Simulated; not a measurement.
## Current against voltage: trans-(CH=CH)2 chain with direct metal-carbon ends, between Au atomic chains

Is the junction ohmic, and where does the voltage drop?

Program: an electronic-structure code. Level of theory: DFT PBE, plane waves, PAW; relaxation of a junction, electrodes held but for their tips, in the first sound run; inputs show where later runs differ. Results are calculated unless marked as measured.

## Step 1: Set-up

The cell holds 40 atoms: 32 Au, 4 C and 4 H. Its edges and angles: a = 8.980 Å, b = 6.000 Å, c = 99.285 Å, α = 90.0°, β = 90.0°, γ = 90.0°. Electrodes: Au atomic chain; the apex atoms were set 7.285 Å apart; the free molecule is C=CC=C. Regions: lower lead, 16 atoms (16 Au); bridge, 8 atoms (4 C and 4 H); upper lead, 16 atoms (16 Au). Vacuum lies along a, b and c.

## Step 2: Relaxation of the scattering region

The bridge and the electrodes' tips relax, while 28 atoms stay at the lead's spacing, so that the ends still repeat as a lead. The cutoff is set under the files' recommended one to save time.

input.yaml

```yaml
crystal:
  lattice:
    - [8.98, 0.0, 0.0]
    - [0.0, 6.0, 0.0]
    - [0.0, 0.0, 99.2848056244]
  atoms:
    - { symbol: Au, position: [0.499999976, 0.499999943, 0.0] }
    - { symbol: Au, position: [0.499999976, 0.499999943, 0.02618729] }
    - { symbol: Au, position: [0.499999976, 0.499999943, 0.05237458] }
    - { symbol: Au, position: [0.499999976, 0.499999943, 0.07856187] }
    - { symbol: Au, position: [0.499999976, 0.499999943, 0.10474916] }
    - { symbol: Au, position: [0.499999976, 0.499999943, 0.13093645] }
    - { symbol: Au, position: [0.499999976, 0.499999943, 0.15712374] }
    - { symbol: Au, position: [0.499999976, 0.499999943, 0.18331103] }
    - { symbol: Au, position: [0.499999976, 0.499999943, 0.20949832] }
    - { symbol: Au, position: [0.499999976, 0.499999943, 0.23568561] }
    - { symbol: Au, position: [0.499999976, 0.499999943, 0.2618729] }
    - { symbol: Au, position: [0.499999976, 0.499999943, 0.28806019] }
    - { symbol: Au, position: [0.499999976, 0.499999943, 0.31424748] }
    - { symbol: Au, position: [0.499999976, 0.499999943, 0.34043477] }
    - { symbol: Au, position: [0.499999976, 0.499999943, 0.36662206] }
    - { symbol: Au, position: [0.499999976, 0.499999943, 0.39280935] }
    - { symbol: C, position: [0.433319182, 0.499999914, 0.412294095] }
    - { symbol: C, position: [0.520487936, 0.49999996, 0.422532226] }
    - { symbol: C, position: [0.479512017, 0.500000063, 0.436459294] }
    - { symbol: C, position: [0.566680814, 0.500000059, 0.446697422] }
    - { symbol: H, position: [0.325724937, 0.499999953, 0.413881416] }
    - { symbol: H, position: [0.627339724, 0.499999899, 0.420354923] }
    - { symbol: H, position: [0.372660227, 0.500000101, 0.4386366] }
    - { symbol: H, position: [0.674275063, 0.500000057, 0.445110096] }
    - { symbol: Au, position: [0.499999976, 0.499999943, 0.466182165] }
    - { symbol: Au, position: [0.499999976, 0.499999943, 0.492369455] }
    - { symbol: Au, position: [0.499999976, 0.499999943, 0.518556745] }
    - { symbol: Au, position: [0.499999976, 0.499999943, 0.544744035] }
    - { symbol: Au, position: [0.499999976, 0.499999943, 0.570931325] }
    - { symbol: Au, position: [0.499999976, 0.499999943, 0.597118615] }
    - { symbol: Au, position: [0.499999976, 0.499999943, 0.623305905] }
    - { symbol: Au, position: [0.499999976, 0.499999943, 0.649493195] }
    - { symbol: Au, position: [0.499999976, 0.499999943, 0.675680485] }
    - { symbol: Au, position: [0.499999976, 0.499999943, 0.701867775] }
    - { symbol: Au, position: [0.499999976, 0.499999943, 0.728055065] }
    - { symbol: Au, position: [0.499999976, 0.499999943, 0.754242355] }
    - { symbol: Au, position: [0.499999976, 0.499999943, 0.780429645] }
    - { symbol: Au, position: [0.499999976, 0.499999943, 0.806616935] }
    - { symbol: Au, position: [0.499999976, 0.499999943, 0.832804225] }
    - { symbol: Au, position: [0.499999976, 0.499999943, 0.858991515] }
kpoints:
  mp_grid: { grid: [1, 1, 1] }
scf:
  occupations: { method: fermi_dirac, width: 0.1 }
hamiltonian:
  xc: pbe
relax:
  constraints:
    - { sites: [0, 1, 2, 3, 4, 5, 6, 7, 8, 9, 10, 11, 12, 13, 26, 27, 28, 29, 30, 31, 32, 33, 34, 35, 36, 37, 38, 39] }
  f_tol: 0.07
  max_steps: 30
basis:
  ecutwfc: "340 eV"
```

Started as:

```sh
$ dft run input.yaml --threads 8 --pin off --max-ram 16384MiB --backend cpu --events-out ev --progress --plain --runs-dir out
```

Numbers of over 12 decimals in the logs are rounded to 6 here.

Output:

```text
Warning: the atoms were moved onto the symmetric positions of the space group found under crystal.symmetry.tolerance 1.0e-5 (fractional; no operation is sought that the atoms, as they stand in a round, miss by more than twice it, and no atom is moved by as much as it), and the run uses the moved positions. Before a round's move an operation carried an atom to 1.76e-6 Å from where it should land, the largest such dist [...]
Warning: basis.ecutwfc = 340 eV is below the records' recommended 420 eV, and the density's cutoff is lower with it unless basis.ecutrho_ratio is high enough to keep the records' density cutoff: compare with a run at a higher cutoff
Engine: dft, x86_64-unknown-linux-gnu
Pseudopotentials: kind: paw
Pseudopotential: Au, paw, valence charge 19, recommended cutoff 420 eV (normal), Au.paw
Pseudopotential: C, paw, valence charge 4, recommended cutoff 420 eV (normal), C.paw
Pseudopotential: H, paw, valence charge 1, recommended cutoff 420 eV (normal), H.paw
Functional definition: PBE
  parameter kappa = 0.804
  parameter beta = 0.066725
  exchange = pbe_x(kappa = kappa, mu = beta*pi^2/3)
  correlation = pbe_c(beta = beta)
Crystal: 40 atoms, lattice volume = 5349.465 Å³
Basis set: ecut = 340 eV, 76107 PW (Γ), exchange–correlation on 120×80×1200 points (8 copies of the dense FFT grid, shifted against one another)
Bands: 377, of which v1, the nominal top of the filled ones, is band 314 counted from 1 (313 counted from 0)
Symmetry: 4 space group operations
Space group: P2/m (ITA 10), of the structure as read, at distance tolerance 1.7e-4 Å
k-points: 1
Non-local potential: Au, projectors of the file, l = 0: 3, l = 1: 2, l = 2: 2, l = 3: 1
Non-local potential: C, projectors of the file, l = 0: 2, l = 1: 2, l = 2: 1
Non-local potential: H, projectors of the file, l = 0: 2, l = 1: 1
PAW form: soft (Blöchl's): semilocal exchange-correlation on the pseudo side does not see the compensation charge
PAW one-centre angular grid: Au, 590 points (default); XC on 64 Gauss nodes
PAW one-centre angular grid: C, 110 points (default); XC on 64 Gauss nodes
PAW one-centre angular grid: H, 110 points (default); XC on 64 Gauss nodes
Initial density: superposition of atomic densities (neutral atoms: chi_scale 0, normalization atom), corrected by the library's trained network
Initial wavefunctions: pseudopotential atomic-orbital guess
Functional: x = pbe(κ = 0.804, μ = 0.219515), c = pbe(β = 0.066725)
SCF iter   1: F=—  HF=-421795.983111 eV  |F-HF|=—  |Δ(HF+E_count)|=         —  Δρ=3.85e-3  dr2=6.63e0  ethr=1.77e-3  ⟨swp⟩=9.0  Hψ=1700  notcnv=0  defer=16
preconditioner: auto → LDOS  [metal: Δε(μ)=0.129 eV  Ē_g=6.417 eV  σ=0.100 eV  W_gap=0.31  n_scr=638 (ndim 8)  ℏωp=9.8 eV  f_vac=0.741  D(μ)=36.90/eV (n_scr^D=114)  β→1.0]
SCF iter   2: F=—  HF=-421795.880354 eV  |F-HF|=—  |Δ(HF+E_count)|=   1.03e-1  Δρ=1.96e-3  dr2=2.74e-1  ethr=1.06e-3  ⟨swp⟩=2.0  Hψ=635  notcnv=0  defer=38
SCF iter   3: F=—  HF=-421795.889332 eV  |F-HF|=—  |Δ(HF+E_count)|=   8.98e-3  Δρ=1.18e-3  dr2=1.67e-1  ethr=4.36e-5  ⟨swp⟩=2.0  Hψ=619  notcnv=0  defer=38
SCF iter   4: F=—  HF=-421795.867989 eV  |F-HF|=—  |Δ(HF+E_count)|=   2.13e-2  Δρ=4.26e-4  dr2=2.24e-2  ethr=2.66e-5  ⟨swp⟩=2.0  Hψ=515  notcnv=0  defer=38
SCF iter   5: F=—  HF=-421795.868234 eV  |F-HF|=—  |Δ(HF+E_count)|=   2.46e-4  Δρ=1.80e-4  dr2=6.43e-3  ethr=3.56e-6  ⟨swp⟩=2.0  Hψ=562  notcnv=0  defer=35
SCF iter   6: F=—  HF=-421795.868379 eV  |F-HF|=—  |Δ(HF+E_count)|=   1.44e-4  Δρ=7.62e-5  dr2=9.02e-4  ethr=1.02e-6  ⟨swp⟩=2.0  Hψ=515  notcnv=0  defer=35
SCF iter   7: F=—  HF=-421795.868367 eV  |F-HF|=—  |Δ(HF+E_count)|=   1.11e-5  Δρ=3.72e-5  dr2=1.80e-4  ethr=1.44e-7  ⟨swp⟩=2.0  Hψ=518  notcnv=0  defer=35
SCF iter   8: F=-421795.868368 eV  HF=-421795.868387 eV  |F-HF|=1.91e-5  |Δ(HF+E_count)|=   1.99e-5  Δρ=2.07e-5  dr2=5.30e-5  ethr=1.59e-8  ⟨swp⟩=3.0  Hψ=1188  notcnv=0
SCF 1 converged in 8 iterations: F = -421795.868368 eV  dr2 = 5.30e-5
  greatest PAW one-centre occupation: 1.001 electrons in one spin orbital (limit 2), on the Au atom at site 24 (counted from 0), in its partial waves of l = 0
relax step   1: F+E_penalty+E_count = -421795.86836826 eV  Δ(F+E_penalty+E_count) = +0.000e0 eV  max|allowed force component| = 5.449e0 eV/Å  Δτ_max = 0.0000 Å  (8 SCF iters, dr2 threshold 1.00e-4 eV, accepted)
Initial density: handed on by an earlier stage of this run
Initial wavefunctions: those handed on with the density
SCF iter   1: F=—  HF=-421798.043852 eV  |F-HF|=—  |Δ(HF+E_count)|=         —  Δρ=6.88e-3  dr2=4.13e1  ethr=3.10e-3  ⟨swp⟩=5.0  Hψ=1052  notcnv=0  defer=10
preconditioner: auto → LDOS  [metal: Δε(μ)=0.049 eV  Ē_g=6.336 eV  σ=0.100 eV  W_gap=0.12  n_scr=638 (ndim 8)  ℏωp=9.8 eV  f_vac=0.738  D(μ)=31.71/eV (n_scr^D=82)  β→1.0]
SCF iter   2: F=—  HF=-421797.510920 eV  |F-HF|=—  |Δ(HF+E_count)|=   5.33e-1  Δρ=2.87e-3  dr2=2.24e0  ethr=3.10e-3  ⟨swp⟩=2.0  Hψ=635  notcnv=0  defer=41
SCF iter   3: F=—  HF=-421797.521703 eV  |F-HF|=—  |Δ(HF+E_count)|=   1.08e-2  Δρ=1.07e-3  dr2=7.28e-1  ethr=3.56e-4  ⟨swp⟩=2.0  Hψ=732  notcnv=0  defer=44
SCF iter   4: F=—  HF=-421797.492591 eV  |F-HF|=—  |Δ(HF+E_count)|=   2.91e-2  Δρ=4.34e-4  dr2=2.47e-1  ethr=1.16e-4  ⟨swp⟩=2.0  Hψ=410  notcnv=0  defer=44
SCF iter   5: F=—  HF=-421797.494436 eV  |F-HF|=—  |Δ(HF+E_count)|=   1.85e-3  Δρ=1.65e-4  dr2=1.41e-2  ethr=3.94e-5  ⟨swp⟩=1.0  Hψ=330  notcnv=0  defer=44
SCF iter   6: F=—  HF=-421797.495121 eV  |F-HF|=—  |Δ(HF+E_count)|=   6.85e-4  Δρ=8.70e-5  dr2=6.10e-3  ethr=2.25e-6  ⟨swp⟩=2.0  Hψ=477  notcnv=0  defer=43
SCF iter   7: F=—  HF=-421797.495215 eV  |F-HF|=—  |Δ(HF+E_count)|=   9.44e-5  Δρ=3.85e-5  dr2=1.45e-3  ethr=9.71e-7  ⟨swp⟩=1.0  Hψ=330  notcnv=0  defer=43
SCF iter   8: F=-421797.495177 eV  HF=-421797.495234 eV  |F-HF|=5.63e-5  |Δ(HF+E_count)|=   1.86e-5  Δρ=1.40e-5  dr2=6.57e-5  ethr=1.59e-8  ⟨swp⟩=3.0  Hψ=1176  notcnv=0
SCF 2 converged in 8 iterations: F = -421797.495177 eV  dr2 = 6.57e-5
relax step   2: F+E_penalty+E_count = -421797.49517750 eV  Δ(F+E_penalty+E_count) = -1.627e0 eV  max|allowed force component| = 1.284e0 eV/Å  Δτ_max = 0.1950 Å  (8 SCF iters, dr2 threshold 1.00e-4 eV, accepted)
iter 1 solved again at ethr=1.17e-3 eV; its pass at ethr=3.10e-3 eV (dr2=7.34e0 eV) is discarded
SCF iter   1: F=—  HF=-421797.919678 eV  |F-HF|=—  |Δ(HF+E_count)|=         —  Δρ=3.39e-3  dr2=6.80e0  ethr=1.17e-3  ⟨swp⟩=1.0  Hψ=1201  notcnv=0  defer=47
preconditioner: auto → LDOS  [metal: Δε(μ)=0.049 eV  Ē_g=6.324 eV  σ=0.100 eV  W_gap=0.12  n_scr=638 (ndim 8)  ℏωp=9.8 eV  f_vac=0.737  D(μ)=38.98/eV (n_scr^D=124)  β→1.0]
[...]
relax step   4: F+E_penalty+E_count = -421797.84096945 eV  Δ(F+E_penalty+E_count) = -4.902e-2 eV  max|allowed force component| = 1.678e-1 eV/Å  Δτ_max = 0.0954 Å  (9 SCF iters, accepted)
[...]
relax step   5: F+E_penalty+E_count = -421797.87664252 eV  Δ(F+E_penalty+E_count) = -3.567e-2 eV  max|allowed force component| = 1.077e-1 eV/Å  Δτ_max = 0.1878 Å  (10 SCF iters, accepted)
[...]
relax step   6: F+E_penalty+E_count = -421797.88624338 eV  Δ(F+E_penalty+E_count) = -9.601e-3 eV  max|allowed force component| = 7.955e-2 eV/Å  Δτ_max = 0.0790 Å  (9 SCF iters, accepted)
SCF iter   1: F=—  HF=-421797.888050 eV  |F-HF|=—  |Δ(HF+E_count)|=         —  Δρ=4.31e-4  dr2=5.51e-3  ethr=1.25e-5  ⟨swp⟩=5.0  Hψ=761  notcnv=0  defer=47
preconditioner: auto → LDOS  [metal: Δε(μ)=0.165 eV  Ē_g=6.319 eV  σ=0.100 eV  W_gap=0.37  n_scr=638 (ndim 8)  ℏωp=9.8 eV  f_vac=0.737  D(μ)=40.34/eV (n_scr^D=128)  β→1.0]
SCF iter   2: F=—  HF=-421797.888117 eV  |F-HF|=—  |Δ(HF+E_count)|=   6.67e-5  Δρ=2.07e-4  dr2=5.22e-3  ethr=8.77e-7  ⟨swp⟩=3.0  Hψ=851  notcnv=0  defer=47
SCF iter   3: F=—  HF=-421797.886753 eV  |F-HF|=—  |Δ(HF+E_count)|=   1.36e-3  Δρ=5.72e-5  dr2=3.48e-4  ethr=8.31e-7  ⟨swp⟩=3.0  Hψ=662  notcnv=0  defer=47
SCF iter   4: F=—  HF=-421797.886711 eV  |F-HF|=—  |Δ(HF+E_count)|=   4.16e-5  Δρ=1.25e-5  dr2=2.15e-5  ethr=5.54e-8  ⟨swp⟩=3.0  Hψ=616  notcnv=0  defer=47
SCF iter   5: F=—  HF=-421797.887605 eV  |F-HF|=—  |Δ(HF+E_count)|=   8.94e-4  Δρ=6.86e-6  dr2=6.37e-6  ethr=3.42e-9  ⟨swp⟩=2.0  Hψ=581  notcnv=0  defer=47
SCF iter   6: F=—  HF=-421797.887605 eV  |F-HF|=—  |Δ(HF+E_count)|=   3.03e-7  Δρ=2.66e-6  dr2=1.13e-6  ethr=1.01e-9  ⟨swp⟩=2.0  Hψ=514  notcnv=0  defer=47
SCF iter   7: F=—  HF=-421797.887606 eV  |F-HF|=—  |Δ(HF+E_count)|=   4.65e-7  Δρ=1.33e-6  dr2=1.85e-7  ethr=1.80e-10  ⟨swp⟩=2.0  Hψ=514  notcnv=0  defer=47
SCF iter   8: F=-421797.887606 eV  HF=-421797.887606 eV  |F-HF|=6.15e-8  |Δ(HF+E_count)|=   2.40e-7  Δρ=5.41e-7  dr2=2.99e-8  ethr=1.59e-11  ⟨swp⟩=4.0  Hψ=1163  notcnv=0
SCF 7 converged in 8 iterations: F = -421797.887606 eV  dr2 = 2.99e-8
relax step   7: F+E_penalty+E_count = -421797.88760620 eV  Δ(F+E_penalty+E_count) = -1.363e-3 eV  max|allowed force component| = 5.428e-2 eV/Å  Δτ_max = 0.0235 Å  (8 SCF iters, accepted)
SCF converged after 8 iterations
Free energy (F): -421797.887606 eV
Harris-Foulkes:  -421797.887606 eV  (|F-HF|=6.15e-8)
Internal energy: -421796.472162 eV  (E = F + TS)
E sigma→0 (E₀):  -421797.179884 eV
Entropy (-TS):   -1.415444 eV (-35.386 meV/atom)
Fermi energy:    -3.592555 eV
--- Per-component energies (eV) ---
  E_band       = -19988.149928
  E_kinetic    = 19788.032522
  E_local      = -310646.775909  (includes V_loc(G=0)·N_el)
  E_nonlocal   = 2505.491023
  E_hartree    = 144510.293591
  E_xc         = -7454.047266
  E_vxc        = -8985.659632  (∫ρ·V_xc dr)
  E_paw        = -311046.870553  (= ΣΔE_a)
  E_vpaw       = -11669.929082  (= ΣTr[D̂ρ^β])
  E_aug_tail   = 0.110447  (compensation charges beyond the density's cutoff)
  E_ewald      = 40547.293983
  E_smearing   = -1.415444  (= −TS)
  E_closure    = -0.000000  (closes the sum)
  Σ components = -421797.887606   (vs F -421797.887606, Δ=0.00e0)
--- Forces (eV/Å), atoms counted from 1 ---
  atom   1  Au    -0.00002915     0.00000000     0.47382032
  atom   2  Au     0.00007301     0.00000000    -0.41863977
  atom   3  Au     0.00002363     0.00000000     0.11200215
  atom   4  Au    -0.00006535     0.00000000    -0.01957290
  atom   5  Au    -0.00025452     0.00000000    -0.00745963
  atom   6  Au     0.00011277     0.00000000     0.01443295
  atom   7  Au     0.00132674     0.00000000    -0.01489559
  atom   8  Au    -0.00036643     0.00000000     0.00516931
  atom   9  Au    -0.00525763     0.00000000     0.00930883
  atom  10  Au     0.00025811     0.00000000    -0.01639014
  atom  11  Au     0.02119992     0.00000000     0.00957780
  atom  12  Au     0.00831731     0.00000000    -0.01735577
  atom  13  Au    -0.12347771     0.00000000    -0.02372811
  atom  14  Au     0.11784618     0.00000000     0.53101233
  atom  15  Au    -0.00191804     0.00000000     0.00835016
  atom  16  Au    -0.00134212     0.00000000     0.00496397
  atom  17  C     -0.00340564     0.00000000    -0.05428255
  atom  18  C      0.01043054     0.00000000     0.02015862
  atom  19  C     -0.01043054     0.00000000    -0.02015862
  atom  20  C      0.00340564     0.00000000     0.05428255
  atom  21  H      0.00419701     0.00000000     0.01802348
  atom  22  H     -0.01134291     0.00000000     0.00277776
  atom  23  H      0.01134291     0.00000000    -0.00277776
  atom  24  H     -0.00419701     0.00000000    -0.01802348
  atom  25  Au     0.00134212     0.00000000    -0.00496397
  atom  26  Au     0.00191804     0.00000000    -0.00835016
  atom  27  Au    -0.11784618     0.00000000    -0.53101233
  atom  28  Au     0.12347771     0.00000000     0.02372811
  atom  29  Au    -0.00831731     0.00000000     0.01735577
  atom  30  Au    -0.02119992     0.00000000    -0.00957780
  atom  31  Au    -0.00025811     0.00000000     0.01639014
  atom  32  Au     0.00525763     0.00000000    -0.00930883
  atom  33  Au     0.00036643     0.00000000    -0.00516931
  atom  34  Au    -0.00132674     0.00000000     0.01489559
  atom  35  Au    -0.00011277     0.00000000    -0.01443295
  atom  36  Au     0.00025452     0.00000000     0.00745963
  atom  37  Au     0.00006535     0.00000000     0.01957290
  atom  38  Au    -0.00002363     0.00000000    -0.11200215
  atom  39  Au    -0.00007301     0.00000000     0.41863977
  atom  40  Au     0.00002915     0.00000000    -0.47382032
  max |Σ_I F_I| component: 5.55e-17 eV/Å
--- Relaxed structure (7 steps of the walk, 7 accepted, 0 SCFs on fresh bases) ---
  F+E_penalty+E_count = -421797.88760620 eV   max|allowed force component| = 5.428e-2 eV/Å
  atoms:
    - { symbol: Au, position: [0.5, 0.5, 2.9999998392600543e-10] }
    - { symbol: Au, position: [0.5, 0.5, 0.026187] }
    - { symbol: Au, position: [0.5, 0.5, 0.052375] }
    - { symbol: Au, position: [0.5, 0.5, 0.078562] }
    - { symbol: Au, position: [0.5, 0.5, 0.1047491603] }
    - { symbol: Au, position: [0.5, 0.5, 0.130936] }
    - { symbol: Au, position: [0.5, 0.5, 0.157124] }
    - { symbol: Au, position: [0.5, 0.5, 0.183311] }
    - { symbol: Au, position: [0.5, 0.5, 0.2094983203] }
    - { symbol: Au, position: [0.5, 0.5, 0.235686] }
    - { symbol: Au, position: [0.5, 0.5, 0.261873] }
    - { symbol: Au, position: [0.5, 0.5, 0.288060] }
    - { symbol: Au, position: [0.5, 0.5, 0.314247] }
    - { symbol: Au, position: [0.5, 0.5, 0.3404347703] }
    - { symbol: Au, position: [0.422320, 0.5, 0.366156] }
    - { symbol: Au, position: [0.505986, 0.5, 0.392146] }
    - { symbol: C, position: [0.441335, 0.5, 0.411450] }
    - { symbol: C, position: [0.529483, 0.5, 0.422630] }
    - { symbol: C, position: [0.470517, 0.5, 0.436362] }
    - { symbol: C, position: [0.558665, 0.5, 0.447542] }
    - { symbol: H, position: [0.319690, 0.5, 0.412455] }
    - { symbol: H, position: [0.651001, 0.500000, 0.421686] }
    - { symbol: H, position: [0.348999, 0.5, 0.437306] }
    - { symbol: H, position: [0.680310, 0.5, 0.446536] }
    - { symbol: Au, position: [0.494014, 0.5, 0.466846] }
    - { symbol: Au, position: [0.577680, 0.5, 0.492835] }
    - { symbol: Au, position: [0.5, 0.5, 0.518557] }
    - { symbol: Au, position: [0.5, 0.5, 0.544744] }
    - { symbol: Au, position: [0.5, 0.5, 0.570931] }
    - { symbol: Au, position: [0.5, 0.5, 0.597119] }
    - { symbol: Au, position: [0.5, 0.5, 0.623306] }
    - { symbol: Au, position: [0.5, 0.5, 0.649493] }
    - { symbol: Au, position: [0.5, 0.5, 0.675680] }
    - { symbol: Au, position: [0.5, 0.5, 0.701868] }
    - { symbol: Au, position: [0.5, 0.5, 0.728055] }
    - { symbol: Au, position: [0.5, 0.5, 0.754242] }
    - { symbol: Au, position: [0.5, 0.5, 0.780430] }
    - { symbol: Au, position: [0.5, 0.5, 0.806617] }
    - { symbol: Au, position: [0.5, 0.5, 0.832804] }
    - { symbol: Au, position: [0.5, 0.5, 0.858992] }
```

Run time: 4.6 min. Hardware: 8 threads of Intel Xeon at 2.70GHz, shared host; peak memory 4.3 GiB.

Step by step:

```csv
step,energy less that of the first step (eV),largest force component (eV/Å)
1,0.0000,5.4493
2,-1.6268,1.2844
3,-1.9236,0.1853
4,-1.9726,0.1678
5,-2.0083,0.1077
6,-2.0179,0.0796
7,-2.0192,0.0543
```

The run keeps the 4 symmetry operations that it works with, so distortions that break them were not tested.

The atoms that moved most (Å):

```csv
atom,dx,dy,dz,length
Au26,0.698,0.000,0.046,0.699
Au15,-0.698,0.000,-0.046,0.699
H23,-0.212,0.000,-0.132,0.250
H22,0.212,0.000,0.132,0.250
H24,0.054,0.000,0.142,0.152
H21,-0.054,0.000,-0.142,0.152
C17,0.072,0.000,-0.084,0.110
C20,-0.072,0.000,0.084,0.110
```

Numbers from this step:

```yaml
energy_at_zero_smearing: -421797.1799 eV
```

The largest force component on a free atom ends at 0.054 eV/Å, under the limit of 0.07. The apex atoms end 7.42 Å apart, and their nearest bridge atoms lie at 2.00 Å (Au–C) and 2.00 Å (Au–C).

(Part 1 of 2 ends here.)

[Logs are printed without paths, hosts, clocks, repeated set-up lines and the standing remarks that a program may print on its own settings, such as how far it seeks lower states.]

[Hosts, paths, dates, database ids (printed as entryN), source tags and the programs' standing remarks are cut or masked in the printed files.]
